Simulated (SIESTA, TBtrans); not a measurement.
## Transport through 11 atomic layers of Si(001) between CoSi2(001) leads (relaxed at zero bias, lead layers held)

Aim: how much does the transmission of 11 atomic layers of Si(001) between CoSi2(001) leads (relaxed at zero bias, lead layers held) hang on the level of theory, and what does each level cost? The current runs along the third cell vector; the first and last atoms are layers of the leads.

Main program and level: SIESTA 5.4.2 and TBtrans 5.4.2; PBE, numerical atomic orbitals (DZP), PseudoDojo norm-conserving files converted to PSML; other levels are named step by step, in the first sound run; inputs show where later runs differ.

This is a report of a sequence of runs, with most program output left out.

## Step 1: Set-up

The cell holds 49 atoms: 12 Co and 37 Si. Cell: a = 3.818 Å, b = 3.818 Å, c = 49.133 Å, α = 90.0°, β = 90.0°, γ = 90.0°. Regions: left electrode layer, 12 atoms (4 Co and 8 Si); scattering region, 25 atoms (4 Co and 21 Si); right electrode layer, 12 atoms (4 Co and 8 Si). The structure's axis is c.

## Step 2: Relaxing the channel

Contact distances set the coupling to the leads, so they are relaxed before any transport step; the lead layers are held so that they stay copies of the electrode cell.

RELAX.fdf reads:

```
SystemLabel RELAX
NumberOfAtoms 49
NumberOfSpecies 2
%block ChemicalSpeciesLabel
  1 27 Co
  2 14 Si
%endblock ChemicalSpeciesLabel
LatticeConstant 1.0 Ang
%block LatticeVectors
  3.818377 0.000000 0.000000
  0.000000 3.818377 0.000000
  0.000000 0.000000 49.132500
%endblock LatticeVectors
AtomicCoordinatesFormat Ang
%block AtomicCoordinatesAndAtomicSpecies
  0.000000 0.000000 0.675000 1
  1.909188 0.000000 2.025000 2
  0.000000 1.909188 2.025000 2
  1.909188 1.909188 3.375000 1
  1.909188 0.000000 4.725000 2
  0.000000 1.909188 4.725000 2
  0.000000 0.000000 6.075000 1
  1.909188 0.000000 7.425000 2
  0.000000 1.909188 7.425000 2
  1.909188 1.909188 8.775000 1
  1.909188 0.000000 10.125000 2
  0.000000 1.909188 10.125000 2
  0.000000 0.000000 11.475000 1
  1.909188 0.000000 12.825000 2
  0.000000 1.909188 12.825000 2
  1.909188 1.909188 14.175000 1
  1.909188 0.000000 15.525000 2
  0.000000 1.909188 15.525000 2
  0.000000 0.000000 16.975000 2
  1.909188 0.000000 18.358250 2
  1.909188 1.909188 19.741500 2
  0.000000 1.909188 21.124750 2
  0.000000 0.000000 22.508000 2
  1.909188 0.000000 23.891250 2
  1.909188 1.909188 25.274500 2
  0.000000 1.909188 26.657750 2
  0.000000 0.000000 28.041000 2
  1.909188 0.000000 29.424250 2
  1.909188 1.909188 30.807500 2
  1.909188 0.000000 32.257500 2
  0.000000 1.909188 32.257500 2
  0.000000 0.000000 33.607500 1
  1.909188 0.000000 34.957500 2
  0.000000 1.909188 34.957500 2
  1.909188 1.909188 36.307500 1
  1.909188 0.000000 37.657500 2
  0.000000 1.909188 37.657500 2
  0.000000 0.000000 39.007500 1
  1.909188 0.000000 40.357500 2
  0.000000 1.909188 40.357500 2
  1.909188 1.909188 41.707500 1
  1.909188 0.000000 43.057500 2
  0.000000 1.909188 43.057500 2
  0.000000 0.000000 44.407500 1
  1.909188 0.000000 45.757500 2
  0.000000 1.909188 45.757500 2
  1.909188 1.909188 47.107500 1
  1.909188 0.000000 48.457500 2
  0.000000 1.909188 48.457500 2
%endblock AtomicCoordinatesAndAtomicSpecies
XC.Functional GGA
XC.Authors PBE
PAO.BasisSize DZP
PAO.EnergyShift 0.01 Ry
PAO.SplitNorm 0.15
Mesh.Cutoff 200 Ry
ElectronicTemperature 1200 K
Spin non-polarized
MaxSCFIterations 100
SCF.MustConverge false
SCF.DM.Tolerance 0.001
SCF.H.Tolerance 0.01 eV
SCF.Mixer.Method Pulay
SCF.Mixer.Weight 0.1
SCF.Mixer.History 8
WriteMullikenPop 1
%block kgrid.MonkhorstPack
  3 0 0 0.0
  0 3 0 0.0
  0 0 1 0.0
%endblock kgrid.MonkhorstPack
MD.TypeOfRun Broyden
MD.Steps 14
MD.MaxForceTol 0.1 eV/Ang
MD.MaxDispl 0.15 Ang
Geometry.Must.Converge false
WriteForces true
WriteMDXmol true
%block Geometry.Constraints
  atom [1 -- 12]
  atom [38 -- 49]
%endblock Geometry.Constraints
```

On the command line:

```sh
$ OMP_NUM_THREADS=1 mpirun -n 4 siesta RELAX.fdf > relax.out
```

Run time: 11 min. Hardware: 4 MPI ranks of Arm Neoverse V2, shared host; peak memory 1.3 GiB.

Step by step:

| step | energy less that of the first step (eV) |
| --- | --- |
| 1 | 0.0000 |
| 2 | -0.1337 |
| 3 | -0.3200 |
| 4 | -0.3196 |
| 5 | -0.3341 |
| 6 | -0.3990 |
| 7 | -0.4337 |
| 8 | -0.4578 |

The atoms that moved most (Å):

| atom | dx | dy | dz | length |
| --- | --- | --- | --- | --- |
| Si30 | 0.000 | 0.000 | 0.221 | 0.221 |
| Si17 | 0.000 | 0.000 | -0.215 | 0.215 |
| Si28 | 0.000 | 0.000 | -0.091 | 0.091 |
| Si20 | 0.000 | 0.000 | 0.088 | 0.088 |
| Si33 | 0.000 | 0.000 | 0.086 | 0.086 |
| Si14 | 0.000 | 0.000 | -0.076 | 0.076 |
| Si27 | 0.000 | 0.000 | -0.072 | 0.072 |
| Si21 | 0.000 | 0.000 | 0.067 | 0.067 |

Numbers from this step:

| Quantity | Value |
| --- | --- |
| free energy | -54228.0371 eV |
| Fermi energy | -4.578 eV |
| orbitals | 709 |
| largest force component on a free atom | 0.09676 eV/Å |
| geometry steps | 9 |

The path lists 8 of the run's 9 geometries; the energy of the last one is missing from the table. From the first geometry to the last the energy changes by -0.482 eV.

## Step 3: Bulk run of the lead

This step: PBE, numerical atomic orbitals (DZP), PseudoDojo norm-conserving files converted to PSML; periodic bulk run (SIESTA 5.4.2).

System of this step: principal layer of the lead. The cell holds 12 atoms: 4 Co and 8 Si. Cell: a = 3.818 Å, b = 3.818 Å, c = 10.800 Å, α = 90.0°, β = 90.0°, γ = 90.0°. The structure's axis is c.

The half-infinite leads enter through self-energies, which come from the Hamiltonian of one bulk principal layer. This run also gives the lead's Fermi level, to which the junction is matched.

ELEC.fdf reads:

```
SystemLabel ELEC
NumberOfAtoms 12
NumberOfSpecies 2
%block ChemicalSpeciesLabel
  1 27 Co
  2 14 Si
%endblock ChemicalSpeciesLabel
LatticeConstant 1.0 Ang
%block LatticeVectors
  3.818377 0.000000 0.000000
  0.000000 3.818377 0.000000
  0.000000 0.000000 10.800000
%endblock LatticeVectors
AtomicCoordinatesFormat Ang
%block AtomicCoordinatesAndAtomicSpecies
  0.000000 0.000000 0.675000 1
  1.909188 0.000000 2.025000 2
  0.000000 1.909188 2.025000 2
  1.909188 1.909188 3.375000 1
  1.909188 0.000000 4.725000 2
  0.000000 1.909188 4.725000 2
  0.000000 0.000000 6.075000 1
  1.909188 0.000000 7.425000 2
  0.000000 1.909188 7.425000 2
  1.909188 1.909188 8.775000 1
  1.909188 0.000000 10.125000 2
  0.000000 1.909188 10.125000 2
%endblock AtomicCoordinatesAndAtomicSpecies
XC.Functional GGA
XC.Authors PBE
PAO.BasisSize DZP
PAO.EnergyShift 0.01 Ry
PAO.SplitNorm 0.15
Mesh.Cutoff 300 Ry
ElectronicTemperature 300 K
Spin non-polarized
MaxSCFIterations 200
SCF.MustConverge true
SCF.DM.Tolerance 0.0001
SCF.H.Tolerance 0.001 eV
SCF.Mixer.Method Pulay
SCF.Mixer.Weight 0.05
SCF.Mixer.History 10
WriteMullikenPop 1
%block kgrid.MonkhorstPack
  6 0 0 0.0
  0 6 0 0.0
  0 0 10 0.0
%endblock kgrid.MonkhorstPack
Diag.ParallelOverK true
TS.HS.Save true
TS.DE.Save true
```

On the command line:

```sh
$ OMP_NUM_THREADS=1 mpirun -n 4 siesta ELEC.fdf > periodic.lead.out
```

It took 24 s on 4 MPI ranks; peak memory 0.85 GiB.

This step gave:

* free energy: -17578.6130 eV
* Fermi energy: -4.716 eV
* orbitals: 180
* largest coupling past the next principal layer: 0 eV

SIESTA lists orbital radii in bohr. The longest on the lead's atoms, 6.84 bohr, is 3.62 Å, so two such orbitals overlap up to 7.24 Å; the nearest atoms of layers two apart are 12.30 Å apart. The projectors of the pseudopotentials let the Hamiltonian reach a little farther than the overlap.

The open system couples each principal layer to its neighbours alone. The stored Hamiltonian has no element past the next layer.

## Step 4: The junction at zero bias, case PBE, DZP, periodic

This step: PBE, numerical atomic orbitals (DZP), PseudoDojo norm-conserving files converted to PSML; periodic run of the junction (SIESTA 5.4.2).

System of this step: 11 atomic layers of Si(001) between CoSi2(001) leads as built, then relaxed. The cell holds 49 atoms: 12 Co and 37 Si. Its edges and angles: a = 3.818 Å, b = 3.818 Å, c = 49.133 Å, α = 90.0°, β = 90.0°, γ = 90.0°. Regions: left electrode layer, 12 atoms (4 Co and 8 Si); scattering region, 25 atoms (4 Co and 21 Si); right electrode layer, 12 atoms (4 Co and 8 Si). The structure's axis is c.

The junction runs as a periodic cell, and its Hamiltonian is saved for the transmission.

DEV.fdf reads:

```
SystemLabel DEV
NumberOfAtoms 49
NumberOfSpecies 2
%block ChemicalSpeciesLabel
  1 27 Co
  2 14 Si
%endblock ChemicalSpeciesLabel
LatticeConstant 1.0 Ang
%block LatticeVectors
  3.818377 0.000000 0.000000
  0.000000 3.818377 0.000000
  0.000000 0.000000 49.132500
%endblock LatticeVectors
AtomicCoordinatesFormat Ang
%block AtomicCoordinatesAndAtomicSpecies
  0.000000 0.000000 0.675000 1
  1.909188 0.000000 2.025000 2
  0.000000 1.909188 2.025000 2
  1.909188 1.909188 3.375000 1
  1.909188 0.000000 4.725000 2
  0.000000 1.909188 4.725000 2
  0.000000 0.000000 6.075000 1
  1.909188 0.000000 7.425000 2
  0.000000 1.909188 7.425000 2
  1.909188 1.909188 8.775000 1
  1.909188 0.000000 10.125000 2
  0.000000 1.909188 10.125000 2
  0.000000 -0.000001 11.454381 1
  1.909182 -0.000002 12.748925 2
  -0.000005 1.909188 12.778278 2
  1.909185 1.909187 14.146581 1
  1.909188 -0.000002 15.310116 2
  -0.000001 1.909188 15.514765 2
  -0.000001 0.000001 17.012936 2
  1.909188 -0.000001 18.446001 2
  1.909188 1.909188 19.808781 2
  -0.000001 1.909188 21.166096 2
  -0.000000 -0.000000 22.529211 2
  1.909188 -0.000001 23.887951 2
  1.909188 1.909190 25.246982 2
  -0.000000 1.909188 26.610695 2
  -0.000000 -0.000001 27.968979 2
  1.909188 -0.000000 29.333172 2
  1.909192 1.909189 30.769947 2
  1.909190 0.000001 32.478509 2
  0.000001 1.909189 32.271083 2
  0.000002 0.000001 33.641567 1
  1.909189 -0.000002 35.043389 2
  -0.000001 1.909189 35.015026 2
  1.909187 1.909186 36.342301 1
  1.909188 -0.000002 37.685906 2
  -0.000001 1.909188 37.677816 2
  0.000000 0.000000 39.007500 1
  1.909188 0.000000 40.357500 2
  0.000000 1.909188 40.357500 2
  1.909188 1.909188 41.707500 1
  1.909188 0.000000 43.057500 2
  0.000000 1.909188 43.057500 2
  0.000000 0.000000 44.407500 1
  1.909188 0.000000 45.757500 2
  0.000000 1.909188 45.757500 2
  1.909188 1.909188 47.107500 1
  1.909188 0.000000 48.457500 2
  0.000000 1.909188 48.457500 2
%endblock AtomicCoordinatesAndAtomicSpecies
XC.Functional GGA
XC.Authors PBE
PAO.BasisSize DZP
PAO.EnergyShift 0.01 Ry
PAO.SplitNorm 0.15
Mesh.Cutoff 300 Ry
ElectronicTemperature 300 K
Spin non-polarized
MaxSCFIterations 200
SCF.MustConverge true
SCF.DM.Tolerance 0.0001
SCF.H.Tolerance 0.001 eV
SCF.Mixer.Method Pulay
SCF.Mixer.Weight 0.05
SCF.Mixer.History 10
WriteMullikenPop 1
%block kgrid.MonkhorstPack
  6 0 0 0.0
  0 6 0 0.0
  0 0 2 0.0
%endblock kgrid.MonkhorstPack
%block TS.Elecs
  Left
  Right
%endblock TS.Elecs
%block TS.Elec.Left
  HS ELEC.TSHS
  DM-init bulk
  chemical-potential Left
  semi-inf-direction -A3
  electrode-position 1
  bulk true
  Eta 0.0001 eV
  Out-of-core true
  tbt.Out-of-core false
%endblock TS.Elec.Left
%block TS.Elec.Right
  HS ELEC.TSHS
  DM-init bulk
  chemical-potential Right
  semi-inf-direction +A3
  electrode-position end -1
  bulk true
  Eta 0.0001 eV
  Out-of-core true
  tbt.Out-of-core false
%endblock TS.Elec.Right
%block TS.ChemPots
  Left
  Right
%endblock TS.ChemPots
%block TS.ChemPot.Left
  mu V/2
  contour.eq
    begin
      C-Left
      T-Left
    end
%endblock TS.ChemPot.Left
%block TS.Contour.C-Left
  part circle
  from -120.0 eV + V/2 to -10 kT + V/2
  points 40
  method g-legendre
%endblock TS.Contour.C-Left
%block TS.Contour.T-Left
  part tail
  from prev to inf
  points 10
  method g-fermi
%endblock TS.Contour.T-Left
%block TS.ChemPot.Right
  mu -V/2
  contour.eq
    begin
      C-Right
      T-Right
    end
%endblock TS.ChemPot.Right
%block TS.Contour.C-Right
  part circle
  from -120.0 eV - V/2 to -10 kT - V/2
  points 40
  method g-legendre
%endblock TS.Contour.C-Right
%block TS.Contour.T-Right
  part tail
  from prev to inf
  points 10
  method g-fermi
%endblock TS.Contour.T-Right
TS.Elecs.Neglect.Principal true
TS.Contours.Eq.Pole 2.5 eV
%block TS.Contours.nEq
  neq
%endblock TS.Contours.nEq
%block TS.Contour.nEq.neq
  part line
  from -|V|/2 - 5 kT to |V|/2 + 5 kT
  delta 0.02 eV
  method mid-rule
%endblock TS.Contour.nEq.neq
Diag.ParallelOverK true
SaveElectrostaticPotential true
DM.UseSaveDM true
SolutionMethod diagon
TS.HS.Save true
```

On the command line:

```sh
$ OMP_NUM_THREADS=1 mpirun -n 4 siesta DEV.fdf > periodic.scf0.out
```

Elapsed: 7.7 min, on 4 MPI ranks; peak memory 1.9 GiB.

This step gave:

* free energy: -54229.0283 eV
* Fermi energy: -4.507 eV
* orbitals: 709
* lead step: -0.02244 eV

This run is periodic; the leads' self-energies come in only at the next step. Counted from each run's Fermi level, the end layer's on-site energies lie 0.022 eV from those of the bulk electrode, a small step on average. The largest force on an atom between the electrode layers is 0.40 eV/Å.

## Step 5: T(E) at 0 V, case PBE, DZP, periodic

This step: PBE, numerical atomic orbitals (DZP), PseudoDojo norm-conserving files converted to PSML; Hamiltonian of the periodic cell between leads' self-energies (TBtrans 5.4.2).

T(E) comes from the Green function of the saved Hamiltonian with both leads attached, energy by energy.

TBT.fdf reads:

```
TS.Voltage 0 eV
TBT.HS DEV.TSHS
%block TBT.k
  8 0 0 0.0
  0 8 0 0.0
  0 0 1 0.0
%endblock TBT.k
%block TBT.Contour.line
  from -1.02 eV to 1.02 eV
  delta 0.04 eV
  method mid-rule
%endblock TBT.Contour.line
TBT.T.Bulk true
TBT.DOS.Gf true
TBT.T.Eig 3
TBT.Elecs.Eta 0.0001 eV
%include DEV.fdf
```

On the command line:

```sh
$ OMP_NUM_THREADS=1 mpirun -n 4 tbtrans TBT.fdf > periodic.tbt0.out
```

It took 2.9 min on 4 MPI ranks; peak memory 0.31 GiB.

Numbers from this step:

* transmission at the Fermi level: 0.01609
* open channels of the lead: 1.296
* conductance: 0.01637 G₀
* conductance per area: 8.70e12 S/m²

One spin. Table of transmission by energy, zero at the Fermi level:

energy (eV), transmission and a bar:
```
   -1.000      0.195 #####################
   -0.920      0.278 ##############################
   -0.880      0.259 ############################
   -0.800      0.194 #####################
   -0.720      0.133 ##############
   -0.640      0.119 #############
   -0.600      0.119 #############
   -0.520      0.049 #####
   -0.440      0.035 ###
   -0.360      0.024 ##
   -0.320      0.021 ##
   -0.240      0.017 #
   -0.160      0.014 #
   -0.120      0.013 #
   -0.040      0.015 #
    0.000      0.016 #
    0.040      0.017 #
    0.120      0.025 ##
    0.160      0.029 ###
    0.240      0.029 ###
    0.320      0.018 ##
    0.360      0.011 #
    0.440      0.006 
    0.520      0.005 
    0.600      0.019 ##
    0.640      0.008 
    0.720      0.005 
    0.800      0.004 
    0.880      0.005 
    0.920      0.008 #
    1.000      0.015 #
```

At the mean Fermi level; k in fractions of b1, b2. Transmission by k:

| k1 | k2 | weight | t |
| --- | --- | --- | --- |
| -0.375 | 0 | 0.03125 | 0.01569 |
| -0.25 | 0 | 0.03125 | 0.03001 |
| -0.125 | 0 | 0.03125 | 0.06257 |
| 0 | 0 | 0.01562 | 0.09474 |
| 0.5 | 0 | 0.01562 | 3.97e-8 |
| -0.375 | 0.125 | 0.03125 | 1.06e-5 |
| -0.25 | 0.125 | 0.03125 | 0.007167 |
| -0.125 | 0.125 | 0.03125 | 0.03613 |
| 0 | 0.125 | 0.03125 | 0.06293 |
| 0.125 | 0.125 | 0.03125 | 0.03613 |
| 0.25 | 0.125 | 0.03125 | 0.007167 |
| 0.375 | 0.125 | 0.03125 | 1.06e-5 |
| 0.5 | 0.125 | 0.03125 | 6.03e-9 |
| -0.375 | 0.25 | 0.03125 | 4.89e-11 |
| -0.25 | 0.25 | 0.03125 | 0.06337 |
| -0.125 | 0.25 | 0.03125 | 0.007156 |
| 0 | 0.25 | 0.03125 | 0.03081 |
| 0.125 | 0.25 | 0.03125 | 0.007156 |
| 0.25 | 0.25 | 0.03125 | 0.06337 |
| 0.375 | 0.25 | 0.03125 | 4.89e-11 |
| 0.5 | 0.25 | 0.03125 | 2.20e-12 |
| -0.375 | 0.375 | 0.03125 | 5.03e-14 |
| -0.25 | 0.375 | 0.03125 | 7.01e-11 |
| -0.125 | 0.375 | 0.03125 | 1.94e-5 |
| 0 | 0.375 | 0.03125 | 0.03793 |
| 0.125 | 0.375 | 0.03125 | 1.94e-5 |
| 0.25 | 0.375 | 0.03125 | 7.01e-11 |
| 0.375 | 0.375 | 0.03125 | 5.03e-14 |
| 0.5 | 0.375 | 0.03125 | 1.39e-14 |
| -0.375 | 0.5 | 0.03125 | 1.43e-14 |
| -0.25 | 0.5 | 0.03125 | 1.50e-12 |
| -0.125 | 0.5 | 0.03125 | 5.18e-9 |
| 0 | 0.5 | 0.01562 | 3.42e-8 |
| 0.5 | 0.5 | 0.01562 | 4.07e-15 |

Mulliken DOS an atom, one spin over height of the atomic layer and energy from the Fermi level.

Ten even steps from '_' (0.01 states/eV) to '@' (1.86 states/eV), each cell a mean:
```
________________________________________
________________________________________
________________________________________
________________________________________
________________________________________
________________________________________
________________________________________
________________________________________
________________________________________
________________________________________
________________________________________
..__________________________________..__
..__________________________________..__
..__________________________________..__
..__..__________________________..__..__
::__..__________________________..__::__
::__..__________________________..__::__
--__::__________________________::__--__
==__..__________________________::__==__
--__::__________________________++..**..
@@--==--::______________________..__::__
==__::__________________________::__==__
```
Columns: height of the atomic layer (Å) from 11.5 to 37.7 (not evenly spaced); rows upwards: energy from the Fermi level (eV) from -1 to 1.

One spin. Open channels of the lead against energy, zero at the Fermi level:

energy (eV), open channels of the lead and a bar from the least value:
```
   -1.000       1.95 #####################
   -0.920       1.70 #################
   -0.800       1.89 ####################
   -0.720       2.51 ##############################
   -0.600       2.42 #############################
   -0.520       2.29 ##########################
   -0.440       2.17 ########################
   -0.320       1.80 ##################
   -0.240       1.86 ###################
   -0.160       1.61 ###############
   -0.040       1.30 ##########
    0.000       1.30 ##########
    0.040       1.30 ##########
    0.160       1.17 ########
    0.240       1.23 #########
    0.320       1.30 ##########
    0.440       1.05 ######
    0.520       0.92 ####
    0.600       0.80 ##
    0.720       0.81 ##
    0.800       0.75 #
    0.920       0.69 
    1.000       0.69
```

One spin; device region. Table of density of states, device by energy, zero at the Fermi level; read off at these points:

| energy (eV) | density of states, device (states/eV) |
| --- | --- |
| -1.000 | 5.41 |
| -0.920 | 3.98 |
| -0.880 | 13.7 |
| -0.800 | 3.75 |
| -0.760 | 9.24 |
| -0.720 | 5.05 |
| -0.640 | 4.38 |
| -0.600 | 5.15 |
| -0.520 | 3.43 |
| -0.440 | 3.46 |
| -0.360 | 2.71 |
| -0.320 | 2.57 |
| -0.240 | 2.43 |
| -0.160 | 2.18 |
| -0.120 | 2.09 |
| -0.040 | 2.47 |
| 0.000 | 3.02 |
| 0.040 | 2.26 |
| 0.120 | 2.08 |
| 0.160 | 2.00 |
| 0.240 | 2.12 |
| 0.320 | 1.86 |
| 0.360 | 1.62 |
| 0.400 | 3.55 |
| 0.440 | 1.22 |
| 0.520 | 1.14 |
| 0.560 | 3.61 |
| 0.600 | 1.22 |
| 0.640 | 1.08 |
| 0.720 | 2.52 |
| 0.800 | 0.934 |
| 0.880 | 1.41 |
| 0.920 | 2.05 |
| 1.000 | 3.06 |

Eigenchannel transmission against energy, zero at the Fermi level:

| energy (eV) | channel 1 | channel 2 | channel 3 |
| --- | --- | --- | --- |
| -1.000 | 0.116 | 0.0648 | 0.0150 |
| -0.920 | 0.193 | 0.0681 | 0.0162 |
| -0.800 | 0.130 | 0.0506 | 0.0132 |
| -0.720 | 0.0860 | 0.0367 | 0.0104 |
| -0.600 | 0.0921 | 0.0210 | 0.00643 |
| -0.520 | 0.0290 | 0.0151 | 0.00458 |
| -0.440 | 0.0204 | 0.0110 | 0.00330 |
| -0.320 | 0.0115 | 0.00730 | 0.00207 |
| -0.240 | 0.00990 | 0.00525 | 0.00161 |
| -0.160 | 0.00904 | 0.00398 | 0.00125 |
| -0.040 | 0.0117 | 0.00276 | 8.2e-4 |
| 0.000 | 0.0129 | 0.00250 | 7.3e-4 |
| 0.040 | 0.0142 | 0.00228 | 6.7e-4 |
| 0.160 | 0.0269 | 0.00177 | 5.3e-4 |
| 0.240 | 0.0271 | 0.00150 | 5.2e-4 |
| 0.320 | 0.0155 | 0.00142 | 6.6e-4 |
| 0.440 | 0.00418 | 0.00114 | 3.5e-4 |
| 0.520 | 0.00304 | 0.00106 | 5.2e-4 |
| 0.600 | 0.0175 | 9.9e-4 | 4.1e-4 |
| 0.720 | 0.00387 | 9.0e-4 | 6.2e-4 |
| 0.800 | 0.00225 | 8.9e-4 | 3.3e-4 |
| 0.920 | 0.00720 | 8.5e-4 | 1.4e-4 |
| 1.000 | 0.0143 | 8.1e-4 | 1.3e-4 |

The conductance is 0.0164 G0. The largest eigenchannels at the Fermi level pass 0.013, 0.0025 and 7.3e-4 (means over the transverse mesh). By hand: With G0 = 2e²/h = 77.48 µS, G = 0.0164 × 77.48 µS = 1.27 µS, a resistance of 788 kΩ a cell. Per area that is a resistance of 0.115 Ω µm². The largest transmission lies at normal incidence, 0.095.

(Continued in part 2 of 2.)

[Logs are printed without paths, hosts, clocks, repeated set-up lines and the standing remarks that a program may print on its own settings, such as how far it seeks lower states.]

[Hosts, paths, dates, database ids (printed as entryN), source tags and the programs' standing remarks are cut or masked in the printed files.]
